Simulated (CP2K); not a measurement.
# Core excitations of 2-aminothiazole, part 2 of 2

Where do the core excitations of 2-aminothiazole lie (S L₂,₃ edge), and which settings decide that?

CP2K 2026.2; core excitations of 2-aminothiazole by linear-response TDDFT with core-valence separation.

So far. Step 2 (Relaxing the start structure): The optimisation converged. Bond lengths (Å): N1–C2 1.383, C2–N3 1.312, C2–S6 1.754, N3–C4 1.379, C4–C5 1.368, C5–S6 1.733, N–H 1.015 to 1.017, C–H 1.085 to 1.088. Step 4 (GW2X correction, S L₂,₃ edge): The lowest line over the strength cut lies at 167.17 eV, against 164.12 eV (PBEh(45%), aug-cc-pVDZ).

### 5. Another functional, S L₂,₃ edge

Level of this step: core excitations by linear-response TDDFT with core-valence separation, all-electron GAPW, PBEh(60%), spin-orbit coupling (CP2K).

Changed: functional from PBEh(45%) to PBEh(60%).

Contents of run.inp:

```
&GLOBAL
  PROJECT mol
  RUN_TYPE ENERGY
  PRINT_LEVEL LOW
  PREFERRED_DIAG_LIBRARY SCALAPACK
&END GLOBAL
&FORCE_EVAL
  &DFT
    BASIS_SET_FILE_NAME EMSL_BASIS_SETS
    POTENTIAL_FILE_NAME POTENTIAL
    AUTO_BASIS RI_XAS MEDIUM
    CHARGE 0
    &MGRID
      CUTOFF 300
      REL_CUTOFF 50
      NGRIDS 5
    &END MGRID
    &QS
      METHOD GAPW
    &END QS
    &POISSON
      PERIODIC NONE
      PSOLVER WAVELET
    &END POISSON
    &SCF
      SCF_GUESS ATOMIC
      EPS_SCF 1.0E-07
      MAX_SCF 60
    &END SCF
    &RELATIVISTIC
      METHOD ZORA
      ZORA_TYPE MP
      TRANSFORMATION ATOM
    &END RELATIVISTIC
    &XC
      &XC_FUNCTIONAL
        &HYB_GGA_XC_PBEH
          _BETA 0.60
        &END HYB_GGA_XC_PBEH
      &END XC_FUNCTIONAL
      &HF
        FRACTION 0.6
        &MEMORY
          MAX_MEMORY 4800
        &END MEMORY
      &END HF
    &END XC
    &XAS_TDP
      &DONOR_STATES
        DEFINE_EXCITED BY_INDEX
        ATOM_LIST 6
        STATE_TYPES 2p
        N_SEARCH 10
        LOCALIZE
      &END DONOR_STATES
      TAMM_DANCOFF T
      N_EXCITED 16
      EXCITATIONS RCS_SINGLET
      EXCITATIONS RCS_TRIPLET
      SOC
      GRID S 150 200
      &KERNEL
        RI_REGION 3
        &XC_FUNCTIONAL
          &HYB_GGA_XC_PBEH
            _BETA 0.60
          &END HYB_GGA_XC_PBEH
        &END XC_FUNCTIONAL
        &EXACT_EXCHANGE
          FRACTION 0.6
        &END EXACT_EXCHANGE
      &END KERNEL
    &END XAS_TDP
    &LOCALIZE
    &END LOCALIZE
  &END DFT
  &SUBSYS
    &CELL
      ABC 14 14 14
      PERIODIC NONE
    &END CELL
    &TOPOLOGY
      &CENTER_COORDINATES
      &END CENTER_COORDINATES
    &END TOPOLOGY
    &COORD
      N     2.072904    0.036650   -0.370554
      C     0.711580   -0.022554   -0.133866
      N    -0.027152    1.040542    0.081395
      C    -1.354059    0.682647    0.196702
      C    -1.639215   -0.650679    0.081585
      S    -0.176378   -1.533559   -0.206729
      H     2.619430   -0.776053   -0.104475
      H     2.484319    0.919641   -0.077718
      H    -2.095010    1.458743    0.379032
      H    -2.596418   -1.155380    0.154630
    &END COORD
    &KIND N
      BASIS_SET aug-cc-pVDZ
      POTENTIAL ALL
    &END KIND
    &KIND C
      BASIS_SET aug-cc-pVDZ
      POTENTIAL ALL
    &END KIND
    &KIND S
      BASIS_SET aug-cc-pVDZ
      POTENTIAL ALL
    &END KIND
    &KIND H
      BASIS_SET aug-cc-pVDZ
      POTENTIAL ALL
    &END KIND
  &END SUBSYS
&END FORCE_EVAL
```

Started as:

```bash
$ OMP_NUM_THREADS=2 cp2k.psmp -i run.inp -o run.out
```

Numbers of over 12 decimals in the logs are rounded to 6 here.

Log:

```text
 [... SCF ...]
 Total energy:                                              -625.800546
 [...]
  # Start of calculations for donor state of type 2p for atom   6 of kind S
    The following localized MO(s) have been associated with the donor state(s)
    based on the overlap with the components of a minimal STO basis:
                                             Spin   MO index     overlap(sum)
                                                1          8          1.42627
[...]
1        10      1.000
    Calculations done:
    First singlet XAS excitation energy (eV):                167.284453
    First triplet XAS excitation energy (eV):                166.955726
    First SOC XAS excitation energy (eV):                    166.631434
  !===========================================================================!
  !     End of TDDFPT driven X-rays absorption spectroscopy calculations      !
  !===========================================================================!
 ENERGY| Total FORCE_EVAL ( QS ) energy [hartree]           -625.800546
```

It took 92 s on 2 threads of Arm Neoverse V1, shared host; peak memory 2.1 GiB; 2.5 min of CPU time.

The lowest line over the strength cut lies at 166.84 eV, against 164.12 eV (PBEh(45%), aug-cc-pVDZ).

### 6. Another basis, S L₂,₃ edge

Changed: basis from aug-cc-pVDZ to 6-311G**.

Contents of run.inp:

```
&GLOBAL
  PROJECT mol
  RUN_TYPE ENERGY
  PRINT_LEVEL LOW
  PREFERRED_DIAG_LIBRARY SCALAPACK
&END GLOBAL
&FORCE_EVAL
  &DFT
    BASIS_SET_FILE_NAME EMSL_BASIS_SETS
    POTENTIAL_FILE_NAME POTENTIAL
    AUTO_BASIS RI_XAS MEDIUM
    CHARGE 0
    &MGRID
      CUTOFF 300
      REL_CUTOFF 50
      NGRIDS 5
    &END MGRID
    &QS
      METHOD GAPW
    &END QS
    &POISSON
      PERIODIC NONE
      PSOLVER WAVELET
    &END POISSON
    &SCF
      SCF_GUESS ATOMIC
      EPS_SCF 1.0E-07
      MAX_SCF 60
    &END SCF
    &RELATIVISTIC
      METHOD ZORA
      ZORA_TYPE MP
      TRANSFORMATION ATOM
    &END RELATIVISTIC
    &XC
      &XC_FUNCTIONAL
        &HYB_GGA_XC_PBEH
          _BETA 0.45
        &END HYB_GGA_XC_PBEH
      &END XC_FUNCTIONAL
      &HF
        FRACTION 0.45
        &MEMORY
          MAX_MEMORY 4800
        &END MEMORY
      &END HF
    &END XC
    &XAS_TDP
      &DONOR_STATES
        DEFINE_EXCITED BY_INDEX
        ATOM_LIST 6
        STATE_TYPES 2p
        N_SEARCH 10
        LOCALIZE
      &END DONOR_STATES
      TAMM_DANCOFF T
      N_EXCITED 16
      EXCITATIONS RCS_SINGLET
      EXCITATIONS RCS_TRIPLET
      SOC
      GRID S 150 200
      &KERNEL
        RI_REGION 3
        &XC_FUNCTIONAL
          &HYB_GGA_XC_PBEH
            _BETA 0.45
          &END HYB_GGA_XC_PBEH
        &END XC_FUNCTIONAL
        &EXACT_EXCHANGE
          FRACTION 0.45
        &END EXACT_EXCHANGE
      &END KERNEL
    &END XAS_TDP
    &LOCALIZE
    &END LOCALIZE
  &END DFT
  &SUBSYS
    &CELL
      ABC 14 14 14
      PERIODIC NONE
    &END CELL
    &TOPOLOGY
      &CENTER_COORDINATES
      &END CENTER_COORDINATES
    &END TOPOLOGY
    &COORD
      N     2.072904    0.036650   -0.370554
      C     0.711580   -0.022554   -0.133866
      N    -0.027152    1.040542    0.081395
      C    -1.354059    0.682647    0.196702
      C    -1.639215   -0.650679    0.081585
      S    -0.176378   -1.533559   -0.206729
      H     2.619430   -0.776053   -0.104475
      H     2.484319    0.919641   -0.077718
      H    -2.095010    1.458743    0.379032
      H    -2.596418   -1.155380    0.154630
    &END COORD
    &KIND N
      BASIS_SET 6-311G**
      POTENTIAL ALL
    &END KIND
    &KIND C
      BASIS_SET 6-311G**
      POTENTIAL ALL
    &END KIND
    &KIND S
      BASIS_SET 6-311G**
      POTENTIAL ALL
    &END KIND
    &KIND H
      BASIS_SET 6-311G**
      POTENTIAL ALL
    &END KIND
  &END SUBSYS
&END FORCE_EVAL
```

Log:

```text
 [... SCF ...]
 Total energy:                                              -625.822348
 [...]
  # Start of calculations for donor state of type 2p for atom   6 of kind S
    The following localized MO(s) have been associated with the donor state(s)
    based on the overlap with the components of a minimal STO basis:
                                             Spin   MO index     overlap(sum)
                                                1          8          1.42263
[...]
1        10      1.000
    Calculations done:
    First singlet XAS excitation energy (eV):                163.721259
    First triplet XAS excitation energy (eV):                163.476649
    First SOC XAS excitation energy (eV):                    163.129942
  !===========================================================================!
  !     End of TDDFPT driven X-rays absorption spectroscopy calculations      !
  !===========================================================================!
 ENERGY| Total FORCE_EVAL ( QS ) energy [hartree]           -625.822348
```

The job ended after 65 s (2 threads; peak memory 1.6 GiB).

The lowest line over the strength cut lies at 163.32 eV, against 164.12 eV (PBEh(45%), aug-cc-pVDZ).

| atom | energy (eV) | states | strength, one atom |
| --- | --- | --- | --- |
| S6 (bonded to 2 C) | 163.32 | 1 | 0.0029 |
|  | 163.54 | 1 | 0.0018 |
|  | 164.26 | 2 | 0.0006 |
|  | 164.33 | 1 | 0.0003 |

### 7. Another input, S L₂,₃ edge

In this try the input is made faulty on purpose, to show what that does.

Contents of run.inp:

```
&GLOBAL
  PROJECT mol
  RUN_TYPE ENERGY
  PRINT_LEVEL LOW
  PREFERRED_DIAG_LIBRARY SCALAPACK
&END GLOBAL
&FORCE_EVAL
  &DFT
    BASIS_SET_FILE_NAME EMSL_BASIS_SETS
    POTENTIAL_FILE_NAME POTENTIAL
    AUTO_BASIS RI_XAS MEDIUM
    CHARGE 0
    &MGRID
      CUTOFF 60
      REL_CUTOFF 50
      NGRIDS 5
    &END MGRID
    &QS
      METHOD GAPW
    &END QS
    &POISSON
      PERIODIC NONE
      PSOLVER WAVELET
    &END POISSON
    &SCF
      SCF_GUESS ATOMIC
      EPS_SCF 1.0E-07
      MAX_SCF 60
    &END SCF
    &RELATIVISTIC
      METHOD ZORA
      ZORA_TYPE MP
      TRANSFORMATION ATOM
    &END RELATIVISTIC
    &XC
      &XC_FUNCTIONAL
        &HYB_GGA_XC_PBEH
          _BETA 0.45
        &END HYB_GGA_XC_PBEH
      &END XC_FUNCTIONAL
      &HF
        FRACTION 0.45
        &MEMORY
          MAX_MEMORY 4800
        &END MEMORY
      &END HF
    &END XC
    &XAS_TDP
      &DONOR_STATES
        DEFINE_EXCITED BY_INDEX
        ATOM_LIST 6
        STATE_TYPES 2p
        N_SEARCH 10
        LOCALIZE
      &END DONOR_STATES
      TAMM_DANCOFF T
      N_EXCITED 16
      EXCITATIONS RCS_SINGLET
      EXCITATIONS RCS_TRIPLET
      SOC
      GRID S 150 200
      &KERNEL
        RI_REGION 3
        &XC_FUNCTIONAL
          &HYB_GGA_XC_PBEH
            _BETA 0.45
          &END HYB_GGA_XC_PBEH
        &END XC_FUNCTIONAL
        &EXACT_EXCHANGE
          FRACTION 0.45
        &END EXACT_EXCHANGE
      &END KERNEL
    &END XAS_TDP
    &LOCALIZE
    &END LOCALIZE
  &END DFT
  &SUBSYS
    &CELL
      ABC 14 14 14
      PERIODIC NONE
    &END CELL
    &TOPOLOGY
      &CENTER_COORDINATES
      &END CENTER_COORDINATES
    &END TOPOLOGY
    &COORD
      N     2.072904    0.036650   -0.370554
      C     0.711580   -0.022554   -0.133866
      N    -0.027152    1.040542    0.081395
      C    -1.354059    0.682647    0.196702
      C    -1.639215   -0.650679    0.081585
      S    -0.176378   -1.533559   -0.206729
      H     2.619430   -0.776053   -0.104475
      H     2.484319    0.919641   -0.077718
      H    -2.095010    1.458743    0.379032
      H    -2.596418   -1.155380    0.154630
    &END COORD
    &KIND N
      BASIS_SET aug-cc-pVDZ
      POTENTIAL ALL
    &END KIND
    &KIND C
      BASIS_SET aug-cc-pVDZ
      POTENTIAL ALL
    &END KIND
    &KIND S
      BASIS_SET aug-cc-pVDZ
      POTENTIAL ALL
    &END KIND
    &KIND H
      BASIS_SET aug-cc-pVDZ
      POTENTIAL ALL
    &END KIND
  &END SUBSYS
&END FORCE_EVAL
```

Log:

```text
 [... SCF ...]
 Total energy:                                              -624.435151
 [...]
  # Start of calculations for donor state of type 2p for atom   6 of kind S
    The following localized MO(s) have been associated with the donor state(s)
    based on the overlap with the components of a minimal STO basis:
                                             Spin   MO index     overlap(sum)
                                                1          8          1.11577
[...]
1        10      1.000
    Calculations done:
    First singlet XAS excitation energy (eV):                163.967799
    First triplet XAS excitation energy (eV):                163.272473
    First SOC XAS excitation energy (eV):                    163.158264
  !===========================================================================!
  !     End of TDDFPT driven X-rays absorption spectroscopy calculations      !
  !===========================================================================!
 ENERGY| Total FORCE_EVAL ( QS ) energy [hartree]           -624.435151
```

Run time: 42 s. Hardware: 2 threads; peak memory 1.2 GiB.

The input has a fault: the plane-wave cutoff is far too low. The lowest line over the strength cut lies at 163.73 eV, against 164.12 eV (PBEh(45%), aug-cc-pVDZ).

| atom | energy (eV) | states | strength, one atom |
| --- | --- | --- | --- |
| S6 (bonded to 2 C) | 163.73 | 1 | 0.0022 |
|  | 164.09 | 1 | 0.0007 |
|  | 164.64 | 1 | 0.0006 |
|  | 165.28 | 1 | 0.0008 |

### 8. The S L₂,₃ edge level by level

| level | exact exchange (%) | S6 (eV) |
| --- | --- | --- |
| PBEh(45%) | 45 | 164.2 |
| PBEh(60%) | 60 | 166.9 |
| PBEh(45%) + GW2X | 45 | 167.3 |

First maxima of the broadened partial spectra.

### 9. Results

* S L₂,₃ edge, leading lines, PBEh(45%) + GW2X: S6 167.17 eV

Lines are vertical, at one geometry, with no vibrational structure. GW2X ionisation energies and lines can be off by 1 to 2 eV either way, and a good line position may hide errors that cancel. Rydberg lines, and the discretised continuum above threshold, depend on the basis and the box.

[Banner, clock and machine lines of the logs are left out without a mark of their own.]

[Logs are printed without paths, hosts, clocks, repeated set-up lines and the standing remarks that a program may print on its own settings, such as how far it seeks lower states.]

[Hosts, paths, dates, database ids (printed as entryN), source tags and the programs' standing remarks are cut or masked in the printed files.]
